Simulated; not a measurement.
# TaO2 monolayer (1T): a soft mode frozen in

Wanted: the energy along a soft mode of TaO2 monolayer (1T) and the structure at the end.

Calculated with an electronic-structure code; DFT PBE, scalar-relativistic, plane waves, PAW.

Most raw output is cut from this account.

## Step 1: Set-up

The cell holds 3 atoms: 1 Ta and 2 O. Cell: a = 3.043 Å, b = 3.043 Å, c = 28.308 Å, α = 90.0°, β = 90.0°, γ = 120.0°. Vacuum lies along c.

## Step 2: The dispersion

The cell comes from relaxations at this level that are not shown. Stability and thermal properties need the whole zone. Linear response on a 6×6×1 q mesh gives force constants as far as a supercell of that size would.

File input.yaml:

```yaml
crystal:
  lattice:
    - [3.0429277057, 0.0, 0.0]
    - [-1.5214638529, 2.635252695, 0.0]
    - [0.0, 0.0, 28.308]
  atoms:
    - { symbol: Ta, position: [0.0, 0.0, 0.3532570298] }
    - { symbol: O, position: [0.3333333333, 0.6666666667, 0.392836811] }
    - { symbol: O, position: [0.6666666667, 0.3333333333, 0.3136772486] }
  periodic: [true, true, false]
kpoints:
  mp_grid: { grid: [18, 18, 1] }
hamiltonian:
  xc: pbe
scf:
  occupations: { method: methfessel_paxton, width: 0.15 }
output:
  eigenvalues: true
phonons:
  method: dfpt
  qmesh: [6, 6, 1]
  temperatures: { t_max: 1000, t_step: 50 }
  qpath:
    path:
      - [0.0, 0.0, 0.0]
      - [0.5, 0.0, 0.0]
      - [0.33333333, 0.33333333, 0.0]
      - [0.0, 0.0, 0.0]
    npoints: 10
```

Command:

```sh
dft run input.yaml --threads 8 --pin off --max-ram 14336MiB --backend cpu --events-out ev --progress --plain --runs-dir out
```

Wall time 8.3 min (8 threads of Arm Neoverse V2, shared host); peak memory 2.7 GiB.

This step gave:

```yaml
gap_on_the_k_mesh: 0 eV
sum_rule_residual_before_enforcement: 5.27e-5 eV/Å²
lowest_frequency_on_the_path: -320.7 cm⁻¹
point_group: -3m
highest_frequency_on_the_path_or_at_a_solved_wavevector: 593.7 cm⁻¹
area_per_atom: 2.673 Å²
highest_optical_mode_at_the_zone_centre_no_lo_to_term: 593.7 cm⁻¹
lowest_optical_zone_centre_mode: 313.2 cm⁻¹
lowest_mode_on_the_q_mesh_acoustic_modes_at_gamma_apart: -318.7 cm⁻¹
```

Frequencies (cm⁻¹) solved at each irreducible wavevector; negative means imaginary. Frequencies by wavevector, by row:

```tsv
q in reciprocal lattice units	star	mode 1	mode 2	mode 3	mode 4	mode 5	mode 6	mode 7	mode 8	mode 9
0 0 0	1	0	0	0	313.2	313.2	316.4	316.4	568.3	593.7
0 0.1667 0	6	-171.8	-67.6	22.1	213.5	255.8	284.9	315.9	524.6	553.7
0 0.3333 0	6	-318.7	-69.5	49.2	298.9	305.5	329.4	340	476.9	535.5
0 -0.5 0	3	-189.6	88.8	103.4	321.6	354.9	383.6	394.8	470.9	530.3
0.1667 0.1667 0	6	-279.9	-71.9	58.4	215.3	296.3	321.8	328.8	498.2	536.4
0.1667 0.3333 0	12	-161.6	-81.7	82.2	269.1	319.6	371.4	412.3	476.6	523.6
0.3333 0.3333 0	2	-16	-16	91.3	303.9	350.2	407.7	407.7	498.4	498.4
```

Interpolated from a 6×6×1 q mesh. The phonon branches at the labelled points (cm⁻¹):

```tsv
point	branch 1	branch 2	branch 3	branch 4	branch 5	branch 6	branch 7	branch 8	branch 9
Γ	0	0	0	313	313	316	316	568	594
halfway	-294	-106	32	263	270	288	322	493	542
M	-190	89	103	322	355	384	395	471	530
halfway	-102	-69	86	298	312	390	422	476	522
K	-16	-16	91	304	350	408	408	498	498
halfway	-280	-72	58	215	296	322	329	498	536
Γ	0	0	0	313	313	316	316	568	594
```

Symmetry leaves 7 wavevectors to solve. The lowest mode among them, the acoustic zeros apart, lies at q = (0, 0.333, 0) and is imaginary, 318.7i cm⁻¹, so the energy falls along it.

## Step 3: The mode frozen in, largest atomic shift 0 Å

The mode followed lies at q = (0, -0.5, 0) with frequency 189.6i cm⁻¹, one of the unstable modes though not the softest. At small amplitude the distorted cell has space group no. 11 by a symmetry search on the positions. The undistorted cell that holds it gives the zero of energy on the same k mesh.

System of this step: TaO2 monolayer (1T). The cell holds 6 atoms: 2 Ta and 4 O. Cell: a = 3.043 Å, b = 5.271 Å, c = 28.308 Å, α = 90.0°, β = 90.0°, γ = 90.0°. It derives from TaO2. Vacuum lies along c.

File input.yaml:

```yaml
crystal:
  lattice:
    - [3.0429277057, 0.0, 0.0]
    - [-1.0e-10, 5.2705053901, 0.0]
    - [0.0, 0.0, 28.308]
  atoms:
    - { symbol: Ta, position: [0.5, 0.5, 0.3532570298] }
    - { symbol: Ta, position: [0.0, 0.0, 0.3532570298] }
    - { symbol: O, position: [0.0, 0.3333333333, 0.392836811] }
    - { symbol: O, position: [0.5, 0.8333333333, 0.392836811] }
    - { symbol: O, position: [0.5, 0.1666666667, 0.3136772486] }
    - { symbol: O, position: [1.0, 0.6666666667, 0.3136772486] }
  periodic: [true, true, false]
kpoints:
  mp_grid: { grid: [12, 8, 1] }
hamiltonian:
  xc: pbe
scf:
  occupations: { method: methfessel_paxton, width: 0.15 }
output:
  forces: true
  stress: true
  eigenvalues: true
```

Wall time 3.8 s (8 threads); peak memory 1.3 GiB; 29 s of CPU time.

Numbers from this step:

```yaml
energy_from_the_undistorted_cell: 0 meV/atom
```

## Step 4: The mode frozen in, largest atomic shift 0.08 Å

The atoms are moved along the unstable eigenvector, the largest shift by 0.08 Å, with the cell fixed.

input.yaml, the sections that differ from step 3:

```yaml
crystal:
  lattice:
    - [3.0429277057, 0.0, 0.0]
    - [-1.0e-10, 5.2705053901, 0.0]
    - [0.0, 0.0, 28.308]
  atoms:
    - { symbol: Ta, position: [0.5, 0.5094157251, 0.3538183726] }
    - { symbol: Ta, position: [0.0, -0.0094157251, 0.352695687] }
    - { symbol: O, position: [0.0, 0.3220952095, 0.3909371758] }
    - { symbol: O, position: [0.5, 0.8445714572, 0.3947364462] }
    - { symbol: O, position: [0.5, 0.1779047905, 0.3155768838] }
    - { symbol: O, position: [1.0, 0.6554285428, 0.3117776134] }
  periodic: [true, true, false]
# kpoints, hamiltonian, scf, output: as in step 3
```

The job ended after 4 s (8 threads; peak memory 1.3 GiB; 29 s of CPU time).

This step gave:

```
energy from the undistorted cell : -7.791 meV/atom
```

The energy, extrapolated to zero smearing, is -7.79 meV/atom against the undistorted cell.

## Step 5: Energy along the mode, all amplitudes (two of the runs are shown above)

An imaginary frequency means negative curvature, so the energy should fall and then rise again as anharmonic terms take over.

This step gave:

| Property | Result |
| --- | --- |
| depth at the lowest point sampled | 7.791 meV/atom |
| largest atomic shift at that point | 0.08 Å |

Energy from the parent against largest atomic shift:

```tsv
largest atomic shift (Å)	energy from the parent (meV/atom)
0.0000	0
0.0400	-4.17
0.0800	-7.79
0.1400	2.15
0.2200	67.7
```

Displacement at unit largest shift by atom:

```tsv
atom	x (Å)	y (Å)	z (Å)	size
Ta1	0.000	0.620	0.199	0.651
Ta2	0.000	-0.620	-0.199	0.651
O3	0.000	-0.740	-0.672	1.000
O4	0.000	0.740	0.672	1.000
O5	0.000	0.740	0.672	1.000
O6	0.000	-0.740	-0.672	1.000
```

The lowest of the steps tried is at 0.08 Å, 7.79 meV/atom below the parent; the bottom of the well need not coincide with a step.

## Step 6: Relaxation from the frozen mode

Starting from the lowest point found, all atoms and the cell are let go, so that strain and other modes of the same symmetry can join in.

input.yaml: that of step 4 with these lines changed.

```diff
@@ -23 +23,10 @@
   eigenvalues: true
+  write_density: true
+  write_potential: true
+  elf: true
+  volumetric_format: npy
+relax:
+  adjacent_minimum: "off"
+  f_tol: 0.002
+  max_steps: 120
+  cell: { stress_2d_tol: 0.005 }
```

It took 91 s on 8 threads; peak memory 1.4 GiB.

Step by step:

```tsv
step	energy less that of the first step (eV)	largest force component (eV/Å)	volume (Å³)
1	0.0000	0.5879	454.00
2	-0.0290	0.2341	457.11
3	-0.0586	0.2902	459.31
4	0.5931	4.1134	472.69
5	-0.0757	0.2456	461.14
6	-0.0563	0.3684	466.07
7	-0.0886	0.1698	462.58
8	-0.0892	0.1267	462.81
9	-0.0929	0.0573	462.82
10	-0.0927	0.0718	463.57
11	-0.0939	0.0259	462.86
12	-0.0940	0.0191	462.82
13	-0.0940	0.0005	462.84
14	-0.0940	0.0001	462.83
15*	-0.1010	0.0004	462.83
16	-0.1007	0.0028	463.21
17	-0.1007	0.0003	463.20
18*	-0.1010	0.0003	463.20
```

Relaxation steps marked * repeat the geometry before them on a plane-wave basis chosen anew for their cell, so energy and pressure can jump there. Relaxation steps 4, 6 were tried and not accepted.

The run keeps the 4 symmetry operations that it works with, so distortions that break them were not tested.

```tsv
cell as run	before	after	change
a (Å)	3.043	3.071	+0.9 %
b (Å)	5.271	5.329	+1.1 %
```

The atoms that moved most (Å, along periodic axes as changes of fractional coordinates times the final cell, across vacuum about the mean position):

```tsv
atom	dx	dy	dz	length
O3	0.000	0.054	-0.108	0.121
O5	0.000	-0.054	0.108	0.121
O6	0.000	-0.086	-0.014	0.087
O4	0.000	0.086	0.014	0.087
Ta2	0.000	-0.064	0.030	0.071
Ta1	0.000	0.064	-0.030	0.071
```

The relaxed structure:

```xyz
6
Lattice="3.0708 0.0000 0.0000 0.0000 5.3286 0.0000 0.0000 0.0000 28.3080" Properties=species:S:1:pos:R:3
Ta    1.5354    2.7789    9.9861
Ta    0.0000   -0.1146   10.0139
O     0.0000    1.7708   10.9590
O     1.5354    4.5862   11.1878
O     1.5354    0.8935    9.0410
O     3.0708    3.4067    8.8122
```

Numbers from this step:

- area per atom: 2.727 Å²

Electrostatic potential energy in the bc plane at fractional x = 0.000, with atoms of Ta and O within 0.2 Å of it. With pseudopotentials it is smooth inside the atoms' cores, unlike the true potential.

Ten even steps from '0' (-31 eV) to '9' (0 eV), each cell a mean:
```
999999999999999
999999999999999
999999999999999
999999999999999
999999999999999
999999999999999
999999999999999
999999999999999
999999999999999
999999999999999
999999999999999
999999999999999
999999999999999
999999999999999
457400278888654
002666777665100
567899972003765
999999999999999
999999999999999
999999999999999
999999999999999
999999999999999
999999999999999
999999999999999
```
Columns run along b (5.3 Å; values clipped at the 3rd and 97th percentile), rows up along c (28.3 Å). Atoms in or near the plane, at fractional coordinates: Ta at (0.98, 0.35), O at (0.33, 0.39), O at (0.64, 0.31).

ELF in the bc plane at fractional x = 0.000, with atoms of Ta and O within 0.2 Å of it. It is the smooth field of the valence electrons, not physical close to the nuclei.

Values, 24 rows by 15 columns, each cell a mean:
```
0.00 0.00 0.00 0.00 0.00 0.00 0.00 0.00 0.00 0.00 0.00 0.00 0.00 0.00 0.00
0.00 0.00 0.00 0.00 0.00 0.00 0.00 0.00 0.00 0.00 0.00 0.00 0.00 0.00 0.00
0.00 0.00 0.00 0.00 0.00 0.00 0.00 0.00 0.00 0.00 0.00 0.00 0.00 0.00 0.00
0.00 0.00 0.00 0.00 0.00 0.00 0.00 0.00 0.00 0.00 0.00 0.00 0.00 0.00 0.00
0.00 0.00 0.00 0.00 0.00 0.00 0.00 0.00 0.00 0.00 0.00 0.00 0.00 0.00 0.00
0.00 0.00 0.00 0.00 0.00 0.00 0.00 0.00 0.00 0.00 0.00 0.00 0.00 0.00 0.00
0.00 0.00 0.00 0.00 0.00 0.00 0.00 0.00 0.00 0.00 0.00 0.00 0.00 0.00 0.00
0.00 0.00 0.00 0.00 0.00 0.00 0.00 0.00 0.00 0.00 0.00 0.00 0.00 0.00 0.00
0.00 0.00 0.00 0.00 0.00 0.00 0.00 0.00 0.00 0.00 0.00 0.00 0.00 0.00 0.00
0.00 0.00 0.00 0.00 0.00 0.00 0.00 0.00 0.00 0.00 0.00 0.00 0.00 0.00 0.00
0.00 0.00 0.00 0.00 0.00 0.00 0.00 0.00 0.00 0.00 0.00 0.00 0.00 0.00 0.00
0.00 0.00 0.00 0.00 0.00 0.00 0.00 0.00 0.00 0.00 0.00 0.00 0.00 0.00 0.00
0.00 0.00 0.00 0.00 0.01 0.02 0.01 0.00 0.00 0.00 0.00 0.00 0.00 0.00 0.00
0.01 0.02 0.10 0.27 0.41 0.46 0.39 0.22 0.06 0.01 0.00 0.01 0.01 0.01 0.02
0.28 0.20 0.41 0.77 0.72 0.61 0.77 0.64 0.27 0.13 0.15 0.11 0.09 0.17 0.27
0.47 0.64 0.30 0.25 0.40 0.43 0.38 0.31 0.34 0.44 0.46 0.29 0.35 0.64 0.44
0.17 0.10 0.06 0.04 0.02 0.03 0.21 0.61 0.78 0.63 0.68 0.78 0.50 0.20 0.19
0.01 0.01 0.01 0.00 0.00 0.00 0.05 0.22 0.40 0.50 0.49 0.38 0.20 0.05 0.01
0.00 0.00 0.00 0.00 0.00 0.00 0.00 0.01 0.01 0.02 0.02 0.01 0.01 0.00 0.00
0.00 0.00 0.00 0.00 0.00 0.00 0.00 0.00 0.00 0.00 0.00 0.00 0.00 0.00 0.00
0.00 0.00 0.00 0.00 0.00 0.00 0.00 0.00 0.00 0.00 0.00 0.00 0.00 0.00 0.00
0.00 0.00 0.00 0.00 0.00 0.00 0.00 0.00 0.00 0.00 0.00 0.00 0.00 0.00 0.00
0.00 0.00 0.00 0.00 0.00 0.00 0.00 0.00 0.00 0.00 0.00 0.00 0.00 0.00 0.00
0.00 0.00 0.00 0.00 0.00 0.00 0.00 0.00 0.00 0.00 0.00 0.00 0.00 0.00 0.00
```
Columns run along b (5.3 Å), rows up along c (28.3 Å). Atoms in or near the plane, at fractional coordinates: Ta at (0.98, 0.35), O at (0.33, 0.39), O at (0.64, 0.31).

Valence density in the bc plane at fractional x = 0.000, with atoms of Ta and O within 0.2 Å of it. It is the smooth field of the valence electrons, not physical close to the nuclei.

Ten steps, logarithmic in the rise over the least value, from '_' (0.0 e/Å³) to '@' (5.0 e/Å³), each cell a mean:
```
______________________________
______________________________
______________________________
______________________________
______________________________
______________________________
______________________________
______________________________
______________________________
______________________________
______________________________
______________________________
______________________________
______..::--::..______________
**++==##@@@@%%++--::::::--++**
@@%%**==++**++====++++++**%%@@
==--::......::++%%@@@@##++====
______________..::----::..____
______________________________
______________________________
______________________________
______________________________
______________________________
______________________________
```
Columns run along b (5.3 Å), rows up along c (28.3 Å). Atoms in or near the plane, at fractional coordinates: Ta at (0.98, 0.35), O at (0.33, 0.39), O at (0.64, 0.31).

The distorted start has space group P2_1/m; the relaxation ends in P2_1/m.

## Step 7: The new phase in its own primitive cell

The relaxed structure is symmetrised, reduced to its primitive cell and relaxed tightly, as its phonons need.

File input.yaml:

```yaml
crystal:
  lattice:
    - [3.0707655513, 0.0, 0.0]
    - [-1.0e-10, 5.328622352, 0.0]
    - [0.0, 0.0, 28.308]
  atoms:
    - { symbol: Ta, position: [0.5, 0.5215025697, 0.3527642714] }
    - { symbol: Ta, position: [0.0, -0.0215025697, 0.3537497882] }
    - { symbol: O, position: [0.0, 0.3323198645, 0.3871358565] }
    - { symbol: O, position: [0.5, 0.8606708508, 0.3952164912] }
    - { symbol: O, position: [0.5, 0.1676801355, 0.3193782031] }
    - { symbol: O, position: [1.0, 0.6393291492, 0.3112975684] }
  periodic: [true, true, false]
kpoints:
  mp_grid: { grid: [12, 8, 1] }
hamiltonian:
  xc: pbe
scf:
  occupations: { method: methfessel_paxton, width: 0.15 }
output:
  forces: true
  stress: true
  eigenvalues: true
relax:
  adjacent_minimum: "off"
  f_tol: 0.001
  max_steps: 60
  cell: { stress_2d_tol: 0.002 }
```

Wall time 11 s (8 threads); peak memory 1.4 GiB; 81 s of CPU time.

Little changed from the start: no atom moved by 0.005 Å and no cell edge by 0.1 %.

The largest force component left is 0.28 meV/Å, within the tolerances set.

## Step 8: Modes of the new phase, k-mesh 12×8×1

A relaxed structure may still be a saddle point, so its zone-centre modes are computed. No field response is asked, since the mesh shows no gap.

input.yaml: that of step 7 with these lines changed.

```diff
@@ -3,3 +3,3 @@
     - [3.0707655513, 0.0, 0.0]
-    - [-1.0e-10, 5.328622352, 0.0]
+    - [0.0, 5.328622352, 0.0]
     - [0.0, 0.0, 28.308]
@@ -20,9 +20,4 @@
 output:
-  forces: true
-  stress: true
   eigenvalues: true
-relax:
-  adjacent_minimum: "off"
-  f_tol: 0.001
-  max_steps: 60
-  cell: { stress_2d_tol: 0.002 }
+phonons:
+  method: dfpt
```

Elapsed: 2.8 min, on 8 threads; peak memory 2.3 GiB; 20 min of CPU time.

Numbers from this step:

| Quantity | Value |
| --- | --- |
| sum-rule residual before enforcement | 3.44e-5 eV/Å² |
| point group | 2/m |
| highest optical mode at the zone centre (no LO-TO term) | 595.5 cm⁻¹ |
| lowest optical zone-centre mode | 85.06 cm⁻¹ |

Patterns of degenerate modes are one choice out of their space. Modes at Γ, with each element's share of the kinetic energy:

```tsv
mode	frequency (cm⁻¹)	symmetry	Ta %	O %
1	0.0	acoustic	85	15
2	0.0	acoustic	85	15
3	0.0	acoustic	85	15
4	85.1	Ag	95	5
5	90.9	Bg	94	6
6	213.4	Ag	87	13
7	316.4	Au	13	87
8	322.1	Bu	14	86
9	357.8	Bg	2	98
10	374.1	Ag	3	97
11	404.2	Bu	2	98
12	427.5	Bg	4	96
13	445.6	Au	2	98
14	476.0	Ag	5	95
15	491.0	Ag	10	90
16	520.8	Bu	1	99
17	565.1	Bu	13	87
18	595.5	Ag	1	99
```

Displacements in mode 4 (85.1 cm⁻¹), the largest set to 1:
```
Ta1  0.00 -0.02  1.00
Ta2  0.00  0.02 -1.00
O3   0.00 -0.28  0.31
O4   0.00  0.46 -0.44
O5   0.00  0.28 -0.31
O6   0.00 -0.46  0.44
```

Displacements in mode 8 (322.1 cm⁻¹), the largest set to 1:
```
Ta1  0.00 -0.14  0.01
Ta2  0.00 -0.14  0.01
O3   0.00  0.53 -0.01
O4   0.00  1.00 -0.14
O5   0.00  0.53 -0.01
O6   0.00  1.00 -0.14
```

Before it was imposed, the acoustic sum rule was missed by 3.4e-5 eV/Å². Small misses are needed for a sound result but don't prove that mesh and cutoff are converged. The lowest optical mode is real, 85.1 cm⁻¹.

## Step 9: The phases reached

The phases reached along the modes that were followed are set side by side.

Energies are those of the first relaxation, on the mesh of the frozen mode; space group, volume and gap are those of the last relaxation. Phases, by row:

```tsv
mode frozen in	space group	energy from parent (meV/atom)	volume (Å³/atom)	gap on mesh (eV)	lowest zone-centre optical mode (cm⁻¹)	largest shift (Å)
parent	P-3m1	0	75.67	0	–	–
q = (0, 0.333, 0), 319i cm⁻¹	C2/m	-44.84	75.96	0	-240.6	0.199
q = (0, -0.5, 0), 190i cm⁻¹	P2_1/m	-24.68	77.2	0	85.1	0.161
```

## Step 10: Summary of results

```json
{
 "unstable mode of the parent": "q = (0, -0.5, 0), 190i cm⁻¹",
 "depth at the lowest point sampled": "7.79 meV/atom",
 "largest atomic shift at that point": "0.08 Å",
 "space group reached (within 0.01 Å)": "P2_1/m",
 "energy gained over the parent (first relaxation, on the mesh of the frozen mode)": "24.7 meV/atom",
 "area per atom, phase reached": "2.73 Å²",
 "lowest optical zone-centre mode, phase reached": "85.1 cm⁻¹",
 "highest optical mode at the zone centre (no LO-TO term), phase reached": "595 cm⁻¹"
}
```

What this shows: Along this mode the structure falls into P2_1/m, 24.7 meV/atom below the parent. At the parent's cell the well is 7.791 meV/atom deep on the steps tried, with its lowest point at a shift of 0.08 Å. Relaxing atoms and cell changes the gain by +16.88 meV/atom against the lowest step (energies at zero smearing). Most of the total comes from this relaxation. The new phase has no imaginary mode at the zone centre of its cell; other wavevectors were not checked. Of the 2 patterns followed to their end from this parent, this one ends 20.2 meV/atom above the lowest, C2/m. Each path keeps the symmetry of its pattern, so a lower phase may lie along a pattern not tried. With no gap, or one that is small against the smearing, the frequencies hang on the k mesh and the smearing, most of all near Kohn anomalies. The phonon runs are without spin polarisation, although the cell has an odd electron count. In a sheet or slab the interpolated bending branch near Γ is rough, since the rotational sum rule isn't imposed. Spin-orbit coupling is left out, which can matter for the heavy elements here. A phonon run warned that its eigensolver left some bands unconverged in a pass. The starting cell was built on a prototype and not taken from a measurement.

[Logs are printed without paths, hosts, clocks, repeated set-up lines and the standing remarks that a program may print on its own settings, such as how far it seeks lower states.]

[Hosts, paths, dates, database ids (printed as entryN), source tags and the programs' standing remarks are cut or masked in the printed files.]
